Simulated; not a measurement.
# What other settings do to the phonons of AlBP2 (built on the sites of a database entry of BP)

Wanted: the effect of changed and faulty phonon settings on AlBP2 (built on the sites of a database entry of BP).

Program: an electronic-structure code. Level of theory: DFT PBEsol, scalar-relativistic, plane waves, norm-conserving pseudopotentials. Results are calculated unless marked as measured.

The structure was built from a prototype and need not be the compound's stable phase.

### 1. Set-up

It takes space group P3m1 (No. 156, trigonal). The conventional cell has a = 3.487 Å, b = 3.487 Å, c = 5.990 Å, α = 90.00°, β = 90.00°, γ = 120.00°. Nearest to Al lie 4 P at 2.26 to 2.37 Å. Nearest to B lie 4 P at 1.98 to 2.10 Å. Nearest to P lie 3 B at 2.10 Å and 1 Al at 2.37 Å. P has 1 B at 1.98 Å and 3 Al at 2.26 Å nearest. Farther neighbours are not listed.

### 2. Modes at Γ

The cell comes from relaxations at this level that are not shown. The zone centre comes first: it holds the modes that light can see, as far as symmetry allows. The response to a homogeneous field gives the Born charges and the dielectric tensor.

Input file input.yaml:

```yaml
crystal:
  lattice:
    - [3.4872035815, 2.9296e-06, 0.0]
    - [-1.7436043278, 3.0200054249, 0.0]
    - [0.0, 0.0, 5.9898400122]
  atoms:
    - { symbol: Al, position: [0.6666666667, 0.3333333333, 0.5068462916] }
    - { symbol: B, position: [0.3333333333, 0.6666666667, 0.0049608715] }
    - { symbol: P, position: [0.6666666667, 0.3333333333, 0.9031568127] }
    - { symbol: P, position: [0.3333333333, 0.6666666667, 0.3350360242] }
kpoints:
  mp_grid: { grid: [12, 12, 6] }
hamiltonian:
  xc: pbesol
  pseudopotentials: { kind: nc }
scf:
  occupations: { method: fixed }
output:
  eigenvalues: true
phonons:
  method: dfpt
  dielectric: true
  rigid_motions: translations
```

The run is started by

```console
dft run input.yaml --threads 4 --pin off --max-ram 7168MiB --backend cpu --events-out ev --progress --plain --runs-dir out
```

Numbers of over 12 decimals in the logs are rounded to 6 here.

The log of the run:

```text
Engine: dft, aarch64-unknown-linux-gnu
Pseudopotentials: kind: nc
Pseudopotential: Al, nc, valence charge 3, recommended cutoff 544.227725 eV (normal), Al.nc.paw (PseudoDojo's, or run here from an input of PseudoDojo's: the run reads no file of this project's for it)
Pseudopotential: B, nc, valence charge 3, recommended cutoff 1034.032677 eV (normal), B.nc.paw (PseudoDojo's, or run here from an input of PseudoDojo's: the run reads no file of this project's for it)
Pseudopotential: P, nc, valence charge 5, recommended cutoff 598.650497 eV (normal), P.nc.paw (PseudoDojo's, or run here from an input of PseudoDojo's: the run reads no file of this project's for it)
Functional definition: PBEsol
  exchange = pbesol_x
  correlation = pbesol_c
Crystal: 4 atoms, lattice volume = 63.081 Å³
Basis set: ecut = 1034.032677 eV, 4729 PW (Γ), exchange–correlation on 80×80×128 points (8 copies of the dense FFT grid, shifted against one another)
Bands: 12, of which v1, the nominal top of the filled ones, is band 8 counted from 1 (7 counted from 0)
Symmetry: 6 space group operations
k-points: 242 of 864 (irreducible under 2 space group operations, time reversal used)
Non-local potential: Al, projectors of the file, l = 0: 2, l = 1: 2, l = 2: 2
Non-local potential: B, projectors of the file, l = 0: 2, l = 1: 2
Non-local potential: P, projectors of the file, l = 0: 2, l = 1: 2, l = 2: 2
Initial density: superposition of atomic densities (chi_scale 0.1, normalization cell, long waves kept (reshape's long-wave potential 0.06 eV rms))
Initial wavefunctions: pseudopotential atomic-orbital guess
Functional: x = pbesol(κ = 0.804, μ = 0.123457), c = pbesol(β = 0.046)
SCF iter   1: F=—  HF=-521.359076 eV  |F-HF|=—  |Δ(HF+E_count)|=         —  Δρ=5.71e-2  dr2=2.59e0  ethr=3.10e-3  ⟨swp⟩=5.2  Hψ=17791  notcnv=0  defer=402
preconditioner: auto → none  [insulator: Δε(μ)=1.211 eV  Ē_g=9.336 eV  n_scr=10 (ndim 8)  ℏωp=18.7 eV  f_vac=0.000  ε∞_Penn≈5.0]
SCF iter   2: F=—  HF=-520.603712 eV  |F-HF|=—  |Δ(HF+E_count)|=   7.55e-1  Δρ=2.28e-2  dr2=3.76e-1  ethr=3.10e-3  ⟨swp⟩=3.4  Hψ=8330  notcnv=0  defer=367
SCF iter   3: F=—  HF=-520.538903 eV  |F-HF|=—  |Δ(HF+E_count)|=   6.48e-2  Δρ=1.08e-2  dr2=1.40e-1  ethr=2.35e-3  ⟨swp⟩=3.4  Hψ=6002  notcnv=0  defer=466
SCF iter   4: F=—  HF=-520.511686 eV  |F-HF|=—  |Δ(HF+E_count)|=   2.72e-2  Δρ=3.98e-3  dr2=2.24e-2  ethr=8.73e-4  ⟨swp⟩=3.0  Hψ=5211  notcnv=0  defer=481
SCF iter   5: F=—  HF=-520.507061 eV  |F-HF|=—  |Δ(HF+E_count)|=   4.63e-3  Δρ=1.43e-3  dr2=7.93e-4  ethr=1.40e-4  ⟨swp⟩=3.1  Hψ=4824  notcnv=0  defer=482
SCF iter   6: F=—  HF=-520.506977 eV  |F-HF|=—  |Δ(HF+E_count)|=   8.38e-5  Δρ=3.57e-4  dr2=5.60e-5  ethr=4.96e-6  ⟨swp⟩=2.3  Hψ=4692  notcnv=0  defer=482
SCF iter   7: F=—  HF=-520.506972 eV  |F-HF|=—  |Δ(HF+E_count)|=   4.90e-6  Δρ=6.14e-5  dr2=1.54e-6  ethr=3.50e-7  ⟨swp⟩=2.6  Hψ=4674  notcnv=0  defer=482
SCF iter   8: F=—  HF=-520.506994 eV  |F-HF|=—  |Δ(HF+E_count)|=   2.19e-5  Δρ=1.83e-5  dr2=1.08e-7  ethr=9.59e-9  ⟨swp⟩=2.5  Hψ=4937  notcnv=0  defer=464
SCF iter   9: F=—  HF=-520.506994 eV  |F-HF|=—  |Δ(HF+E_count)|=   7.42e-8  Δρ=3.03e-6  dr2=4.24e-9  ethr=6.77e-10  ⟨swp⟩=2.6  Hψ=4992  notcnv=0  defer=464
SCF iter  10: F=—  HF=-520.506994 eV  |F-HF|=—  |Δ(HF+E_count)|=   2.14e-9  Δρ=5.13e-7  dr2=1.34e-10  ethr=2.65e-11  ⟨swp⟩=2.6  Hψ=5072  notcnv=0  defer=464
SCF iter  11: F=-520.506994 eV  HF=-520.506994 eV  |F-HF|=1.36e-12  |Δ(HF+E_count)|=  1.12e-10  Δρ=8.84e-8  dr2=5.19e-12  ethr=1.00e-12  ⟨swp⟩=10.5  Hψ=24448  notcnv=0
SCF 1 converged in 11 iterations: F = -520.506994 eV  dr2 = 5.19e-12
NSCF: frozen V_eff on 110 k-points
DFPT response loops at Γ: preconditioner auto → Resta (q_TF=auto, 2.171 Å⁻¹)  ε∞=13.8 (no band partly filled); β = 1.00, the filter's whole step (`scf.mixing.beta` (0.50) is not read by the response loops at its default; to damp them type it under 1.00, their step now; it binds the ground state too); Broyden in place of MSR1
── the response to a field inside a basis, on 12×12×6 k-points: an SCF that follows is theirs, and a resumed run solves both again ──
Bands: 9, of which v1, the nominal top of the filled ones, is band 8 counted from 1 (7 counted from 0)
k-points: 234 of 864 (irreducible under 2 space group operations, time reversal used)
Initial density: handed on by an earlier stage of this run
Initial wavefunctions: pseudopotential atomic-orbital guess (no wavefunctions were taken with the density)
Eigensolver: Dense (234 Hₖ)
SCF iter   1: F=—  HF=-520.504848 eV  |F-HF|=—  |Δ(HF+E_count)|=         —  Δρ=4.76e-5  dr2=3.37e-7  ethr=1.00e-1
preconditioner: auto → none  [insulator: Δε(μ)=0.417 eV  Ē_g=7.588 eV  n_scr=10 (ndim 8)  ℏωp=18.7 eV  f_vac=0.000  ε∞_Penn≈7.1]
SCF iter   2: F=-520.504849 eV  HF=-520.504849 eV  |F-HF|=1.47e-7  |Δ(HF+E_count)|=   4.33e-7  Δρ=2.37e-5  dr2=7.79e-8  ethr=2.11e-9
SCF 1 converged in 2 iterations: F = -520.504849 eV  dr2 = 7.79e-8
DFPT response loops at Γ: preconditioner auto → Resta (q_TF=auto, 2.171 Å⁻¹)  ε∞=12.0 (no band partly filled); β = 1.00, the filter's whole step (`scf.mixing.beta` (0.50) is not read by the response loops at its default; to damp them type it under 1.00, their step now; it binds the ground state too); Broyden in place of MSR1
WARN: field response: ε∞ stands inside a basis, on 12×12×6 points; the force constants stand on the 12×12×6 k-mesh, whose period is 12.12 times the interband length at k = (0.0000, 0.0000, 0.0000), direct gap 1.212 eV, under 14: take them and everything formed from them as unconverged, and compare with a denser kpoints.mp_grid
SCF converged after 11 iterations
Free energy (F): -520.506994 eV
Harris-Foulkes:  -520.506994 eV  (|F-HF|=1.36e-12)
Internal energy: -520.506994 eV  (E = F + TS)
E sigma→0 (E₀):  -520.506994 eV
Fermi energy:    7.665254 eV
--- Per-component energies (eV) ---
  E_band       = 22.570242
  E_kinetic    = 214.037437
  E_local      = -172.405367  (includes V_loc(G=0)·N_el)
  E_nonlocal   = 71.483997
  E_hartree    = 49.966224
  E_xc         = -173.848634
  E_vxc        = -190.478271  (∫ρ·V_xc dr)
  E_ewald      = -509.740651
  E_smearing   = -0.000000  (= −TS)
  E_closure    = 0.000000  (closes the sum)
  Σ components = -520.506994   (vs F -520.506994, Δ=0.00e0)
--- Band table (eV; the first three rows and the last of 242) ---
  k-point 0: bands = [... 4 lower, 5.2218, 6.4317, 7.6653, 7.6653, 8.8772, 9.6736, 10.1772, 10.1772]
  k-point 1: bands = [... 4 lower, 5.2453, 5.6250, 7.5922, 7.5922, 8.9686, 10.1237, 10.2414, 10.2414]
  k-point 2: bands = [... 4 lower, 5.2955, 5.2955, 7.4493, 7.4493, 9.0755, 10.3775, 10.3775, 10.5175]
  k-point 241: bands = [... 4 lower, 2.2030, 3.6625, 3.9945, 5.2191, 9.0750, 10.5161, 11.3999, 11.8973]
--- Phonons (Γ-DFPT): 8 representative perturbations + reference, on 242 of 864 k-points (Σ response iterations 24) ---
  k mesh reduced under 2 symmetry operations, with k and −k counted as one. Each operation leaves every solved perturbation unchanged. A smaller set is not considered because the run solves the response to a homogeneous field
  ASR residual: 3.034e-5 → 0.000e0 eV/Å²; symmetrization residual: 2.941e-5 eV/Å²
  ASR residual per site (eV/Å²): 1.42e-5 3.03e-5 2.92e-5 2.83e-5
  Γ frequencies (cm⁻¹): 0.00 0.00 0.00 120.23 120.23 434.15 481.42 481.42 483.46 582.96 582.96 695.04
  ε∞ (high-frequency dielectric tensor):
        9.868731    -0.000000    -0.000000
       -0.000000     9.868731     0.000000
       -0.000000     0.000000    10.580021
  ε⁰ (static dielectric tensor: ions relaxed, cell fixed):
       10.766576    -0.000000    -0.000000
       -0.000000    10.766576     0.000000
       -0.000000     0.000000    11.713651
  ε⁰ − ε∞ (ionic part):
        0.897845    -0.000000     0.000000
       -0.000000     0.897845     0.000000
        0.000000     0.000000     1.133630
  softest optical mode at Γ: 120.23 cm⁻¹; the repairs (sum rule, projections) moved no ω² at Γ by more than (3.11 cm⁻¹)²
  Born effective charges Z* (e; rows j = field, columns β = displacement):
    site 0:
         1.83459   -0.00000   -0.00000
        -0.00000    1.83459    0.00000
        -0.00000    0.00000    2.18730
    site 1:
         0.57457   -0.00000   -0.00000
         0.00000    0.57457   -0.00000
         0.00000   -0.00000    0.66862
    site 2:
        -0.74373    0.00000    0.00000
         0.00000   -0.74373   -0.00000
         0.00000   -0.00000   -0.53148
    site 3:
        -1.66544    0.00000   -0.00000
         0.00000   -1.66544    0.00000
        -0.00000    0.00000   -2.32445
  Z* charge neutrality: 4.367e-3 e pre-enforcement
  solved inside a basis spanned on kpoints, on 12×12×6 k-points, its susceptibility summed on 16×16×8: ε∞ is read to err by 5.6e-2, Z* by 2.0e-2 e (field_mesh: kpoints solves on kpoints); Z* is corrected for what the basis lacks
  optical modes at Γ without the LO–TO term, one row a degenerate level:
      ω (cm⁻¹)  modes    IR ((D/Å)²/amu)
        120.23      2             0.0865
        434.15      1             0.8323
        481.42      2             8.5345
        483.46      1             5.2646
        582.96      2             3.4998
        695.04      1             3.1829
  optical modes at Γ + LO–TO along q̂ = [1.0000, 0.0000, 0.0000]:
      ω (cm⁻¹)  modes    IR ((D/Å)²/amu)
        120.23      1             0.0433
        120.79      1             0.0367
        434.15      1             0.8323
        481.42      1             4.2673
        483.46      1             5.2646
        495.50      1             3.7442
        582.96      1             1.7499
        588.82      1             2.2795
        695.04      1             3.1829
  optical modes at Γ + LO–TO along q̂ = [0.0000, 1.0000, 0.0000]:
      ω (cm⁻¹)  modes    IR ((D/Å)²/amu)
        120.23      1             0.0433
        120.79      1             0.0367
        434.15      1             0.8323
        481.42      1             4.2673
        483.46      1             5.2646
        495.50      1             3.7442
        582.96      1             1.7499
        588.82      1             2.2795
        695.04      1             3.1829
  optical modes at Γ + LO–TO along q̂ = [0.0000, 0.0000, 1.0000]:
      ω (cm⁻¹)  modes    IR ((D/Å)²/amu)
        120.23      2             0.0865
        436.30      1             0.4064
        481.42      2             8.5345
        500.54      1             5.1789
        582.96      2             3.4998
        702.90      1             3.6945
```

Elapsed: 5.4 min, on 4 threads of Arm Neoverse N1, shared host; peak memory 3.2 GiB; 21 min of CPU time.

The column dr2 measures how far the density is from self-consistency, as an energy; F and HF (Harris–Foulkes) agree once it is small.

Numbers from this step:

- gap on the k-mesh: 0.3148 eV
- volume per atom: 15.77 Å³
- sum-rule residual before enforcement: 3.03e-5 eV/Å²
- miss of the charge sum rule: 0.004367 e
- estimated error of the dielectric tensor: 0.05643
- estimated error of the Born charges: 0.02003 e
- point group: 3m
- highest optical mode at the zone centre (no LO-TO term): 695.0 cm⁻¹
- lowest optical zone-centre mode: 120.2 cm⁻¹
- mean high-frequency dielectric constant: 10.11
- largest Born charge (third of the trace): 1.952 e
- mean static dielectric constant: 11.08
- top of the zone-centre spectrum with the field: 702.9 cm⁻¹

Without the LO-TO term. Patterns of degenerate modes are one choice out of their space. The modes at Γ (shares of kinetic energy by element, %):

| mode | frequency (cm⁻¹) | symmetry | Al % | B % | P % |
| --- | --- | --- | --- | --- | --- |
| 1 | 0.0 | acoustic | 27 | 11 | 62 |
| 2 | 0.0 | acoustic | 27 | 11 | 62 |
| 3 | 0.0 | acoustic | 27 | 11 | 62 |
| 4 | 120.2 | E | 20 | 13 | 68 |
| 5 | 120.2 | E | 20 | 13 | 68 |
| 6 | 434.1 | A1 | 0 | 0 | 100 |
| 7 | 481.4 | E | 53 | 1 | 46 |
| 8 | 481.4 | E | 53 | 1 | 46 |
| 9 | 483.5 | A1 | 73 | 7 | 21 |
| 10 | 583.0 | E | 1 | 75 | 24 |
| 11 | 583.0 | E | 1 | 75 | 24 |
| 12 | 695.0 | A1 | 0 | 82 | 17 |

Displacements in mode 4 (120.2 cm⁻¹), the largest set to 1:
```
Al1 -0.16 -0.71  0.00
B2   0.20  0.90  0.00
P3   0.23  1.00  0.00
P4  -0.16 -0.70  0.00
```

Displacements in mode 8 (481.4 cm⁻¹), the largest set to 1:
```
Al1 -0.02  1.00  0.00
B2   0.01 -0.25  0.00
P3   0.00  0.08  0.00
P4   0.02 -0.87  0.00
```

Before it was imposed, the acoustic sum rule was missed by 3.0e-5 eV/Å² and the charge sum rule by 0.0044 e. Small misses are needed for a sound result but don't prove that mesh and cutoff are converged. The lowest optical mode is real, 120 cm⁻¹.

The log warns of the k mesh: “the force constants stand on the 12×12×6 k-mesh, whose period is 12.12 times the interband length at k = (0.0000, 0.0000, 0.0000), direct gap 1.212 eV, under 14: take them and everything formed from them as unconverged”.

### 3. Response at finite wavevector

The mesh has a single point along some directions, so zone-edge points there are not solved. Linear response on a 2×2×1 q mesh gives force constants as far as a supercell of that size would, and the tensors from the zone-centre run are typed in so that the long-range dipole term is interpolated apart.

input.yaml, the sections that differ from step 2:

```yaml
phonons:
  method: dfpt
  qmesh: [2, 2, 1]
  temperatures: { t_max: 1000, t_step: 50 }
  qpath:
    path:
      - [[0.0, 0.0, 0.0], [0.5, 0.0, 0.0], [0.33333333, 0.33333333, 0.0], [0.0, 0.0, 0.0], [0.0, 0.0, 0.5], [0.5, 0.0, 0.5], [0.33333333, 0.33333333, 0.5], [0.0, 0.0, 0.5]]
      - [[0.5, 0.0, 0.5], [0.5, 0.0, 0.0]]
      - [[0.33333333, 0.33333333, 0.5], [0.33333333, 0.33333333, 0.0]]
    npoints: 10
  non_analytic_term:
    high_frequency_dielectric_tensor: [[9.8687, 0.0, 0.0], [0.0, 9.8687, 0.0], [0.0, 0.0, 10.58]]
    born_effective_charges:
      - { species: Al, tensor: [[1.8346, 0.0, 0.0], [0.0, 1.8346, 0.0], [0.0, 0.0, 2.1873]] }
      - { species: B, tensor: [[0.5746, 0.0, 0.0], [0.0, 0.5746, 0.0], [0.0, 0.0, 0.6686]] }
      - { species: P, tensor: [[-0.7437, 0.0, 0.0], [0.0, -0.7437, 0.0], [0.0, 0.0, -0.5315]] }
      - { species: P, tensor: [[-1.6654, 0.0, 0.0], [0.0, -1.6654, 0.0], [0.0, 0.0, -2.3244]] }
    source: "zone-centre run at this cell"
# crystal, kpoints, hamiltonian, scf, output: as in step 2
```

The log of the run:

```text
Warning: phonons: the dynamical matrix that this run interpolates holds no multipole term above the dipole-dipole one, and a site of this crystal is no centre of inversion, so its interpolated transverse optical and acoustic branches and sound speeds can stay off near Gamma, and the density of states and the thermodynamics with them. What a run solves at a wave vector of phonons.qpoints, Gamma apart, where the deck admits one, is free of this, and under fd what a larger phonons.supercell samples
[...]
Crystal: 4 atoms, lattice volume = 63.081 Å³
Basis set: ecut = 1034.032677 eV, 4729 PW (Γ), exchange–correlation on 80×80×128 points (8 copies of the dense FFT grid, shifted against one another)
Bands: 12, of which v1, the nominal top of the filled ones, is band 8 counted from 1 (7 counted from 0)
Symmetry: 6 space group operations
k-points: 100 of 864 (time reversal used)
[...]
SCF iter   1: F=—  HF=-521.359086 eV  |F-HF|=—  |Δ(HF+E_count)|=         —  Δρ=5.71e-2  dr2=2.59e0  ethr=3.10e-3  ⟨swp⟩=5.1  Hψ=7366  notcnv=0  defer=162
[...]
SCF iter  11: F=-520.506994 eV  HF=-520.506994 eV  |F-HF|=1.25e-12  |Δ(HF+E_count)|=  1.12e-10  Δρ=8.87e-8  dr2=5.27e-12  ethr=1.00e-12  ⟨swp⟩=10.5  Hψ=10038  notcnv=0
SCF 1 converged in 11 iterations: F = -520.506994 eV  dr2 = 5.27e-12
NSCF: frozen V_eff on 100 k-points
[...]
DFPT response loops at q = (0, 0, 0) (fractional): preconditioner auto → Resta (q_TF=auto, 2.171 Å⁻¹)  ε∞=13.8 (no band partly filled); β = 1.00, the filter's whole step (`scf.mixing.beta` (0.50) is not read by the response loops at its default; to damp them type it under 1.00, their step now; it binds the ground state too); Broyden in place of MSR1
[...]
SCF converged after 11 iterations
Free energy (F): -520.506994 eV
[...]
Internal energy: -520.506994 eV  (E = F + TS)
E sigma→0 (E₀):  -520.506994 eV
Fermi energy:    7.665254 eV
[...]
--- Band table (eV; the first three rows and the last of 100) ---
  k-point 0: bands = [... 4 lower, 5.2218, 6.4317, 7.6653, 7.6653, 8.8772, 9.6736, 10.1772, 10.1772]
  k-point 1: bands = [... 4 lower, 5.2453, 5.6250, 7.5922, 7.5922, 8.9686, 10.1237, 10.2414, 10.2414]
  k-point 2: bands = [... 4 lower, 5.2955, 5.2955, 7.4493, 7.4493, 9.0755, 10.3775, 10.3775, 10.5175]
  k-point 99: bands = [... 4 lower, 1.4680, 2.9239, 4.2275, 5.3693, 9.4006, 10.0100, 10.6403, 11.7950]
--- Phonons (Γ-DFPT): 8 representative perturbations + reference (Σ response iterations 21) ---
  ASR residual: 3.438e-5 → 0.000e0 eV/Å²; symmetrization residual: 7.741e-7 eV/Å²
  ASR residual per site (eV/Å²): 1.24e-5 3.44e-5 2.15e-5 2.69e-5
[...]
--- Phonons (arbitrary-q DFPT): 2 irreducible q on the 2×2×1 mesh ---
  q = [0.0000, 0.0000, 0.0000] (star 1, of the zone-centre solve; hermiticity 4.01e-8, symmetrization 2.01e-8): -0.00 -0.00 0.00 120.23 120.23 434.15 481.42 481.42 483.46 582.96 582.96 695.04
  q = [0.0000, -0.5000, 0.0000] (star 3, 12 solved perturbations in 4456 linear systems a pass and spin channel, the states on 436 of 864 k-point pairs; hermiticity 2.51e-7, symmetrization 4.47e-8, the responses' own estimated error 2.8e-5 eV/Å²): 78.10 201.34 226.21 227.55 341.57 370.83 463.35 477.04 512.43 517.49 542.70 654.18
  sum rule: each row above includes the acoustic sum rule's correction from the zone centre's row sums; it moved no ω² by more than (0.93 cm⁻¹)²
  mesh force constants: q→R imaginary residual 1.39e-17; ASR residual 3.438e-5 → 0.000e0 eV/Å²; symmetrization residual 8.882e-15 eV/Å²
  interpolated dispersion: 94 rows × 12 modes
  density of states and harmonic sums: on the 20×20×11 q-mesh, interpolated from the force constants of a 2×2×1 supercell (with the dipole–dipole term of supplied tensors)
  largest difference from the sums on the solved wave vectors: F 1.11e-1 eV, S 1.76e-4 and C_V 6.45e-5 eV/K
  zero-point energy: 0.281621 eV/cell   skipped modes (ω ≤ 0): 3   left out of the sums: 5.68e-5 of the cell's modes: C_V's classical limit lies that fraction below 3 k_B per atom; for a crystal, a wire or a layer, F and S can be off by more, and a phonons.interpolated_qmesh denser along its periods is the remedy for the sampling
```

Run time: 8.2 min. Hardware: 4 threads; peak memory 2.6 GiB; 32 min of CPU time.

This step gave:

```
sum-rule residual before enforcement                          : 3.44e-5 eV/Å²
lowest mode on the q mesh (acoustic modes at Γ apart)         : 78.1 cm⁻¹
highest frequency at a solved wavevector (no LO-TO term at Γ) : 695.0 cm⁻¹
```

Frequencies (cm⁻¹) solved at each irreducible wavevector; negative means imaginary. Frequencies by wavevector, by row:

| q in reciprocal lattice units | star | mode 1 | mode 2 | mode 3 | mode 4 | mode 10 | mode 11 | mode 12 |
| --- | --- | --- | --- | --- | --- | --- | --- | --- |
| 0 0 0 | 1 | 0 | 0 | 0 | 120.2 | 583 | 583 | 695 |
| 0 -0.5 0 | 3 | 78.1 | 201.3 | 226.2 | 227.6 | 517.5 | 542.7 | 654.2 |

Symmetry leaves 2 wavevectors to solve. The lowest mode among them, the acoustic zeros apart, lies at q = (0, -0.5, 0) and is real, 78.1 cm⁻¹.

[end of part 1 of 2]

[Logs are printed without paths, hosts, clocks, repeated set-up lines and the standing remarks that a program may print on its own settings, such as how far it seeks lower states.]

[Hosts, paths, dates, database ids (printed as entryN), source tags and the programs' standing remarks are cut or masked in the printed files.]
